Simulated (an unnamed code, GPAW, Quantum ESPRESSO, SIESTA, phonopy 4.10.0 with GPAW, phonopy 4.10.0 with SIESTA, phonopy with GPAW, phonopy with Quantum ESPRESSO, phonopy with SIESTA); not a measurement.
# BeBi3 (Pm-3m): zone-centre modes from displaced atoms, part 2 of 2

Aim: the zone-centre modes of BeBi3 (Pm-3m) from the forces on displaced atoms, in more than one program.

Quantum ESPRESSO 7.5; DFT LDA, scalar-relativistic, plane waves, JTH PAW pseudopotentials (first level; the others are named where they enter).

So far, highest optical zone-centre mode (no LO-TO term) (cm⁻¹): step 5 (force constants by phonopy, Quantum ESPRESSO LDA (own cell)) 90.2.

The structure was built from a prototype and need not be the compound's stable phase.

## Step 7: Force constants by phonopy, SIESTA LDA DZP

Level of this step: DFT LDA, numerical atomic orbitals (DZP), PseudoDojo norm-conserving pseudopotentials converted to PSML (phonopy 4.10.0 with SIESTA).

Input file phonons.py:

```python
import numpy as np
import phonopy

ph = phonopy.load('phonopy_disp.yaml', produce_fc=False, is_nac=False)
f = np.load('forces.npy')
ph.forces = f - f.mean(axis=1, keepdims=True)
ph.produce_force_constants()
ph.symmetrize_force_constants()
ph.run_qpoints([[0, 0, 0]])
print('THz', np.round(ph.qpoints.frequencies[0], 3))
ph.set_irreps([0, 0, 0], degeneracy_tolerance=0.05)
ph.show_irreps()
```

Launch:

```console
> python phonons.py
```

The program printed:

```text
THz [-6.203 -6.203 -6.203 -1.726 -1.726 -1.726 -0.    -0.     0.     3.185
  3.185  3.185]

-------------------------------
  Irreducible representations
-------------------------------
q-point: [0. 0. 0.]
Point group: m-3m
Point group at q-point: m-3m

Original rotation matrices:

     1         2         3         4         5         6
 --------  --------  --------  --------  --------  --------
  1  0  0  -1  0  0   0 -1  0   0  1  0  -1  0  0   1  0  0
  0  1  0   0 -1  0   1  0  0  -1  0  0   0 -1  0   0  1  0
  0  0  1   0  0 -1   0  0  1   0  0 -1   0  0  1   0  0 -1

     7         8         9        10        11        12
 --------  --------  --------  --------  --------  --------
  0  1  0   0 -1  0   1  0  0  -1  0  0   0 -1  0   0  1  0
 -1  0  0   1  0  0   0 -1  0   0  1  0  -1  0  0   1  0  0
  0  0  1   0  0 -1   0  0 -1   0  0  1   0  0 -1   0  0  1

    13        14        15        16        17        18
 --------  --------  --------  --------  --------  --------
 -1  0  0   1  0  0   0  1  0   0 -1  0   0  0  1   0  0 -1
  0  1  0   0 -1  0   1  0  0  -1  0  0   1  0  0  -1  0  0
  0  0 -1   0  0  1   0  0 -1   0  0  1   0  1  0   0 -1  0

    19        20        21        22        23        24
 --------  --------  --------  --------  --------  --------
  0  0  1   0  0 -1   0  0  1   0  0 -1   0  0  1   0  0 -1
  0 -1  0   0  1  0  -1  0  0   1  0  0   0  1  0   0 -1  0
  1  0  0  -1  0  0   0 -1  0   0  1  0  -1  0  0   1  0  0

    25        26        27        28        29        30
 --------  --------  --------  --------  --------  --------
  0  0 -1   0  0  1   0  0 -1   0  0  1   0  0 -1   0  0  1
  1  0  0  -1  0  0   0 -1  0   0  1  0  -1  0  0   1  0  0
  0 -1  0   0  1  0  -1  0  0   1  0  0   0  1  0   0 -1  0

    31        32        33        34        35        36
 --------  --------  --------  --------  --------  --------
  0  0 -1   0  0  1   0  1  0   0 -1  0   1  0  0  -1  0  0
[...]
37        38        39        40        41        42
 --------  --------  --------  --------  --------  --------
[...]
43        44        45        46        47        48
 --------  --------  --------  --------  --------  --------
[...]
Transformation matrix:

 1.000  0.000  0.000
 0.000  1.000  0.000
 0.000  0.000  1.000

Rotation matrices after transformation matrix:

     E         i        C4        S4       C4^2       sgh
 --------  --------  --------  --------  --------  --------
[...]
C4        S4       C4^2       sgh       C2        sgd
 --------  --------  --------  --------  --------  --------
[...]
C4^2       sgh       C2        sgd       C3        S6
 --------  --------  --------  --------  --------  --------
[...]
C2        sgd       C3        S6        C4        S4
 --------  --------  --------  --------  --------  --------
[...]
C3        S6        C2        sgd       C3        S6
 --------  --------  --------  --------  --------  --------
[...]
C4        S4        C3        S6        C4        S4
 --------  --------  --------  --------  --------  --------
[...]
0  1  0   0 -1  0   0  0  1   0  0 -1   0  0  1   0  0 -1
  1  0  0  -1  0  0   1  0  0  -1  0  0   0 -1  0   0  1  0

    C3        S6        C2        sgd       C3        S6
 --------  --------  --------  --------  --------  --------
  0 -1  0   0  1  0  -1  0  0   1  0  0   0 -1  0   0  1  0
  0  0  1   0  0 -1   0  0  1   0  0 -1   0  0 -1   0  0  1
 -1  0  0   1  0  0   0  1  0   0 -1  0   1  0  0  -1  0  0

    C2        sgd       C3        S6        C4        S4
 --------  --------  --------  --------  --------  --------
 -1  0  0   1  0  0   0  1  0   0 -1  0   1  0  0  -1  0  0
  0  0 -1   0  0  1   0  0 -1   0  0  1   0  0 -1   0  0  1
  0 -1  0   0  1  0  -1  0  0   1  0  0   0  1  0   0 -1  0

Character table:

  1 (  -6.203): T1u
    ( 3,   0.0) ( 3, 180.0) ( 1,   0.0) ( 1, 180.0) ( 1, 180.0) ( 1,   0.0)
    ( 1,   0.0) ( 1, 180.0) ( 1, 180.0) ( 1,   0.0) ( 1, 180.0) ( 1,   0.0)
    ( 1, 180.0) ( 1,   0.0) ( 1, 180.0) ( 1,   0.0) ( 0,   0.0) ( 0,   0.0)
    ( 1, 180.0) ( 1,   0.0) ( 0,   0.0) ( 0,   0.0) ( 1,   0.0) ( 1, 180.0)
    ( 0,   0.0) ( 0,   0.0) ( 1, 180.0) ( 1,   0.0) ( 0,   0.0) ( 0,   0.0)
    ( 1,   0.0) ( 1, 180.0) ( 0,   0.0) ( 0,   0.0) ( 1,   0.0) ( 1, 180.0)
    ( 0,   0.0) ( 0,   0.0) ( 1, 180.0) ( 1,   0.0) ( 0,   0.0) ( 0,   0.0)
    ( 1, 180.0) ( 1,   0.0) ( 0,   0.0) ( 0,   0.0) ( 1,   0.0) ( 1, 180.0)

  4 (  -1.726): T2u
    ( 3,   0.0) ( 3, 180.0) ( 1, 180.0) ( 1,   0.0) ( 1, 180.0) ( 1,   0.0)
    ( 1, 180.0) ( 1,   0.0) ( 1, 180.0) ( 1,   0.0) ( 1,   0.0) ( 1, 180.0)
    ( 1, 180.0) ( 1,   0.0) ( 1,   0.0) ( 1, 180.0) ( 0,   0.0) ( 0,   0.0)
    ( 1,   0.0) ( 1, 180.0) ( 0,   0.0) ( 0,   0.0) ( 1, 180.0) ( 1,   0.0)
    ( 0,   0.0) ( 0,   0.0) ( 1,   0.0) ( 1, 180.0) ( 0,   0.0) ( 0,   0.0)
    ( 1, 180.0) ( 1,   0.0) ( 0,   0.0) ( 0,   0.0) ( 1, 180.0) ( 1,   0.0)
    ( 0,   0.0) ( 0,   0.0) ( 1,   0.0) ( 1, 180.0) ( 0,   0.0) ( 0,   0.0)
    ( 1,   0.0) ( 1, 180.0) ( 0,   0.0) ( 0,   0.0) ( 1, 180.0) ( 1,   0.0)

  7 (  -0.000): T1u
[...]
10 (   3.185): T1u
    ( 3,   0.0) ( 3, 180.0) ( 1,   0.0) ( 1, 180.0) ( 1, 180.0) ( 1,   0.0)
    ( 1,   0.0) ( 1, 180.0) ( 1, 180.0) ( 1,   0.0) ( 1, 180.0) ( 1,   0.0)
    ( 1, 180.0) ( 1,   0.0) ( 1, 180.0) ( 1,   0.0) ( 0,   0.0) ( 0,   0.0)
    ( 1, 180.0) ( 1,   0.0) ( 0,   0.0) ( 0,   0.0) ( 1,   0.0) ( 1, 180.0)
    ( 0,   0.0) ( 0,   0.0) ( 1, 180.0) ( 1,   0.0) ( 0,   0.0) ( 0,   0.0)
    ( 1,   0.0) ( 1, 180.0) ( 0,   0.0) ( 0,   0.0) ( 1,   0.0) ( 1, 180.0)
    ( 0,   0.0) ( 0,   0.0) ( 1, 180.0) ( 1,   0.0) ( 0,   0.0) ( 0,   0.0)
    ( 1, 180.0) ( 1,   0.0) ( 0,   0.0) ( 0,   0.0) ( 1,   0.0) ( 1, 180.0)
```

Worked out from the results:

```yaml
highest_optical_zone_centre_mode_no_lo_to_term: 106.2 cm⁻¹
lowest_optical_zone_centre_mode: -206.9 cm⁻¹
```

No LO-TO term; unit eigenvectors of the mass-weighted matrix. Modes at Γ, with each element's share of the kinetic energy (negative means imaginary):

```csv
mode,frequency (cm⁻¹),symmetry,Be %,Bi %
1,-206.9,T1u,98,2
2,-206.9,T1u,98,2
3,-206.9,T1u,98,2
4,-57.6,T2u,0,100
5,-57.6,T2u,0,100
6,-57.6,T2u,0,100
7,0.0,T1u,1,99
8,0.0,T1u,1,99
9,0.0,T1u,1,99
10,106.2,T1u,0,100
11,106.2,T1u,0,100
12,106.2,T1u,0,100
```

The highest optical mode goes from 90 cm⁻¹ in the first level to 106 cm⁻¹ in the same cell.

## Step 8: The two compared: Quantum ESPRESSO LDA JTH PAW 50 (own cell) and SIESTA LDA DZP

Both runs label their modes, so like is set beside like.

Worked out from the results:

```
root-mean-square difference : 24.88 cm⁻¹
largest difference          : 37.44 cm⁻¹
```

Optical modes, paired by symmetry label. Frequencies side by side, by row:

```csv
q (reciprocal lattice),mode,Quantum ESPRESSO LDA JTH PAW 50 (own cell) (cm⁻¹),SIESTA LDA DZP (cm⁻¹)
0 0 0,1,-169.5,-206.9
0 0 0,2,-169.5,-206.9
0 0 0,3,-169.5,-206.9
0 0 0,4,-43.52,-57.57
0 0 0,5,-43.52,-57.57
0 0 0,6,-43.52,-57.57
0 0 0,10,90.18,106.2
0 0 0,11,90.18,106.2
0 0 0,12,90.18,106.2
```

The largest difference on the solved modes is 37.4 cm⁻¹, 22 % of the first level's largest frequency in size, on a mode that goes from 169i to 207i cm⁻¹.

## Step 9: Forces on displaced atoms, GPAW LDA dzp

Atomic orbitals (dzp) on a grid make a smaller and less complete basis than plane waves.

This step: DFT LDA, scalar-relativistic, numerical atomic orbitals (dzp), GPAW PAW setups (GPAW 26.7.0).

Input file forces.py:

```python
import os
import numpy as np
from ase.io import read, write
from gpaw import GPAW, FermiDirac
from glob import glob
from ase.parallel import parprint, world

def calculator(label):
    return GPAW(mode='lcao', basis='dzp', h=0.14, xc='LDA', kpts={'size': (10, 10, 10), 'gamma': True},
                occupations=FermiDirac(0.1), convergence={'density': 1e-7}, maxiter=200, txt=label + '.txt')

forces = []
for name in sorted(glob('POSCAR-*')):
    atoms = read(name, format='vasp')
    atoms.calc = calculator(name.replace('POSCAR', 'disp'))
    forces.append(atoms.get_forces())
    parprint(name, 'energy', round(atoms.get_potential_energy(), 6), 'eV  largest force', round(float(abs(forces[-1]).max()), 5), 'eV/A', flush=True)
if world.rank == 0:
    np.save('forces.npy', np.array(forces))
```

Input file POSCAR:

```
Be Bi
 1.0000000000000000
     4.6975784999999961    0.0000000000000000    0.0000000000000000
     0.0000000000000000    4.6975784999999961    0.0000000000000000
     0.0000000000000000    0.0000000000000000    4.6975784999999961
 Be  Bi 
   1   3
Direct
  0.0000000000000000  0.0000000000000000  0.0000000000000000
  0.5000000000000000  0.5000000000000000  0.0000000000000000
  0.5000000000000000  0.0000000000000000  0.5000000000000000
  0.0000000000000000  0.5000000000000000  0.5000000000000000
```

Input file displace.py:

```python
import phonopy
from phonopy.interface.calculator import read_crystal_structure, write_supercells_with_displacements

cell, info = read_crystal_structure('POSCAR', interface_mode='vasp')
ph = phonopy.Phonopy(cell, supercell_matrix=[1, 1, 1], primitive_matrix='P')
ph.generate_displacements(distance=0.02)
write_supercells_with_displacements('vasp', ph.supercell, ph.supercells_with_displacements)
ph.save('phonopy_disp.yaml')
print(len(ph.supercells_with_displacements), 'displaced supercells of', len(ph.supercell), 'atoms')
```

Launch:

```console
> python displace.py
> mpirun -n 4 gpaw python forces.py
```

The program printed:

```text
POSCAR-001 energy -14.741212 eV  largest force 0.01111 eV/A
POSCAR-002 energy -14.740792 eV  largest force 0.05761 eV/A
```

Numbers from this step:

```yaml
net_force_left_over_by_displaced_cell: 0.00253, 0.00588 eV/Å
```

The largest force components lie between 0.011 and 0.058 eV/Å. The forces don't sum to zero: up to 0.0059 eV/Å is left over, a ripple of the grid that the frequencies inherit.

## Step 10: Force constants by phonopy, GPAW LDA dzp

phonons.py is that of step 7.

Launch:

```console
> python phonons.py
```

The program printed:

```text
THz [-3.034 -3.034 -3.034 -1.265 -1.265 -1.265 -0.    -0.     0.     2.924
  2.924  2.924]

-------------------------------
  Irreducible representations
-------------------------------
q-point: [0. 0. 0.]
Point group: m-3m
Point group at q-point: m-3m

Original rotation matrices:

     1         2         3         4         5         6
 --------  --------  --------  --------  --------  --------
  1  0  0  -1  0  0   0 -1  0   0  1  0  -1  0  0   1  0  0
  0  1  0   0 -1  0   1  0  0  -1  0  0   0 -1  0   0  1  0
  0  0  1   0  0 -1   0  0  1   0  0 -1   0  0  1   0  0 -1

     7         8         9        10        11        12
 --------  --------  --------  --------  --------  --------
[...]
13        14        15        16        17        18
 --------  --------  --------  --------  --------  --------
[...]
37        38        39        40        41        42
[...]
43        44        45        46        47        48
[...]
Transformation matrix:

 1.000  0.000  0.000
 0.000  1.000  0.000
 0.000  0.000  1.000
[...]
C4^2       sgh       C2        sgd       C3        S6
[...]
C2        sgd       C3        S6        C4        S4
[...]
C3        S6        C2        sgd       C3        S6
[...]
C4        S4        C3        S6        C4        S4
[...]
C3        S6        C2        sgd       C3        S6
 --------  --------  --------  --------  --------  --------
[...]
C2        sgd       C3        S6        C4        S4
 --------  --------  --------  --------  --------  --------
[...]
0  0 -1   0  0  1   0  0 -1   0  0  1   0  0 -1   0  0  1
  0 -1  0   0  1  0  -1  0  0   1  0  0   0  1  0   0 -1  0

Character table:

  1 (  -3.034): T1u
    ( 3,   0.0) ( 3, 180.0) ( 1,   0.0) ( 1, 180.0) ( 1, 180.0) ( 1,   0.0)
    ( 1,   0.0) ( 1, 180.0) ( 1, 180.0) ( 1,   0.0) ( 1, 180.0) ( 1,   0.0)
    ( 1, 180.0) ( 1,   0.0) ( 1, 180.0) ( 1,   0.0) ( 0,   0.0) ( 0,   0.0)
[...]
4 (  -1.265): T2u
[...]
7 (  -0.000): T1u
[...]
10 (   2.924): T1u
[...]
( 0,   0.0) ( 0,   0.0) ( 1, 180.0) ( 1,   0.0) ( 0,   0.0) ( 0,   0.0)
    ( 1, 180.0) ( 1,   0.0) ( 0,   0.0) ( 0,   0.0) ( 1,   0.0) ( 1, 180.0)
```

Numbers from this step:

```yaml
highest_optical_zone_centre_mode_no_lo_to_term: 97.52 cm⁻¹
lowest_optical_zone_centre_mode: -101.2 cm⁻¹
```

No LO-TO term; unit eigenvectors of the mass-weighted matrix. The modes at Γ (shares of kinetic energy by element, %) (negative means imaginary):

```csv
mode,frequency (cm⁻¹),symmetry,Be %,Bi %
1,-101.2,T1u,95,5
2,-101.2,T1u,95,5
3,-101.2,T1u,95,5
4,-42.2,T2u,0,100
5,-42.2,T2u,0,100
6,-42.2,T2u,0,100
7,0.0,T1u,1,99
8,0.0,T1u,1,99
9,0.0,T1u,1,99
10,97.5,T1u,3,97
11,97.5,T1u,3,97
12,97.5,T1u,3,97
```

Displacements in mode 3 (-101.2 cm⁻¹), the largest set to 1:
```
Be1  0.00  1.00 -0.05
Bi2  0.00  0.00  0.00
Bi3  0.00 -0.05  0.00
Bi4  0.00  0.00  0.00
```

Displacements in mode 12 (97.5 cm⁻¹), the largest set to 1:
```
Be1  0.00  1.00 -0.06
Bi2  0.00 -0.48 -0.06
Bi3  0.00  0.92  0.03
Bi4  0.00 -0.48  0.03
```

The highest optical mode goes from 90 cm⁻¹ in the first level to 98 cm⁻¹ in the same cell.

## Step 11: The two compared: Quantum ESPRESSO LDA JTH PAW 50 (own cell) and GPAW LDA dzp

Worked out from the results:

- root-mean-square difference: 39.66 cm⁻¹
- largest difference: 68.28 cm⁻¹

Optical modes, paired by symmetry label. Frequencies side by side, by row:

```csv
q (reciprocal lattice),mode,Quantum ESPRESSO LDA JTH PAW 50 (own cell) (cm⁻¹),GPAW LDA dzp (cm⁻¹)
0 0 0,1,-169.5,-101.2
0 0 0,2,-169.5,-101.2
0 0 0,3,-169.5,-101.2
0 0 0,4,-43.52,-42.18
0 0 0,5,-43.52,-42.18
0 0 0,6,-43.52,-42.18
0 0 0,10,90.18,97.52
0 0 0,11,90.18,97.52
0 0 0,12,90.18,97.52
```

The largest difference on the solved modes is 68.3 cm⁻¹, 40 % of the first level's largest frequency in size, on a mode that goes from 169i to 101i cm⁻¹.

## Step 12: All levels side by side

Results are set side by side.

Optical modes at the zone centre, no LO-TO term. Levels:

```csv
level,volume (Å³/atom),highest (cm⁻¹),median (cm⁻¹),lowest optical (cm⁻¹),imaginary modes
Quantum ESPRESSO LDA JTH PAW 50 (own cell),25.92,90.2,-43.5,-169.5,6
SIESTA LDA DZP,25.92,106.2,-57.6,-206.9,6
GPAW LDA dzp,25.92,97.5,-42.2,-101.2,6
```

The highest mode spans 90.2 to 106.2 cm⁻¹ over the rows.

## Step 13: What came out

| Quantity | Value |
| --- | --- |
| space group after relaxation | Pm-3m |
| highest and lowest optical mode, Quantum ESPRESSO LDA JTH PAW 50 (own cell) | 90 and -170 cm⁻¹ |
| highest and lowest optical mode, SIESTA LDA DZP | 106 and -207 cm⁻¹ |
| highest and lowest optical mode, GPAW LDA dzp | 98 and -101 cm⁻¹ |
| highest optical zone-centre mode (no LO-TO term) (first level) | 90.2 cm⁻¹ |

What this shows: With Quantum ESPRESSO LDA the optical modes of BeBi3 at the zone centre run from 169i to 90 cm⁻¹, so the structure is a saddle point at this level. In the first level's cell, SIESTA LDA DZP misses Quantum ESPRESSO LDA JTH PAW 50 by 15 %, and GPAW LDA dzp, the farthest, misses it by 23 % of its largest frequency in size (root mean square). SIESTA LDA DZP and GPAW LDA dzp stand 37 % apart by the same measure. Imaginary modes count as negative numbers here; near zero a small change of the force constants moves a frequency far, so these shares overstate differences in soft modes and another measure could rank the levels otherwise. The forces of GPAW LDA dzp don't sum to zero, a ripple of the grid, which takes part in the differences above. Every level has imaginary modes at the zone centre, so this structure is a saddle point. These are harmonic frequencies at zero temperature: anharmonic shifts and linewidths and thermal expansion are left out. Spin-orbit coupling is left out, which can matter for the heavy elements here. In a metal the frequencies hang on the k mesh and the smearing, most of all near Kohn anomalies. The runs are without spin polarisation, although the cell has an odd electron count or an open d or f shell, so a magnetic state was not tested. The unnamed code's run uses PAW files made for PBE under another functional. The structure is a hypothetical one, built on a prototype. The electrons are smeared by 0.1 eV in the forces, which acts like an electron temperature; in a metal or semimetal, modes can move by several per cent with it and with the k mesh.

[Host names and launcher messages were left out of these logs when they were recorded.]

[Logs are printed without paths, hosts, clocks, repeated set-up lines and the standing remarks that a program may print on its own settings, such as how far it seeks lower states.]

[Hosts, paths, dates, database ids (printed as entryN), source tags and the programs' standing remarks are cut or masked in the printed files.]
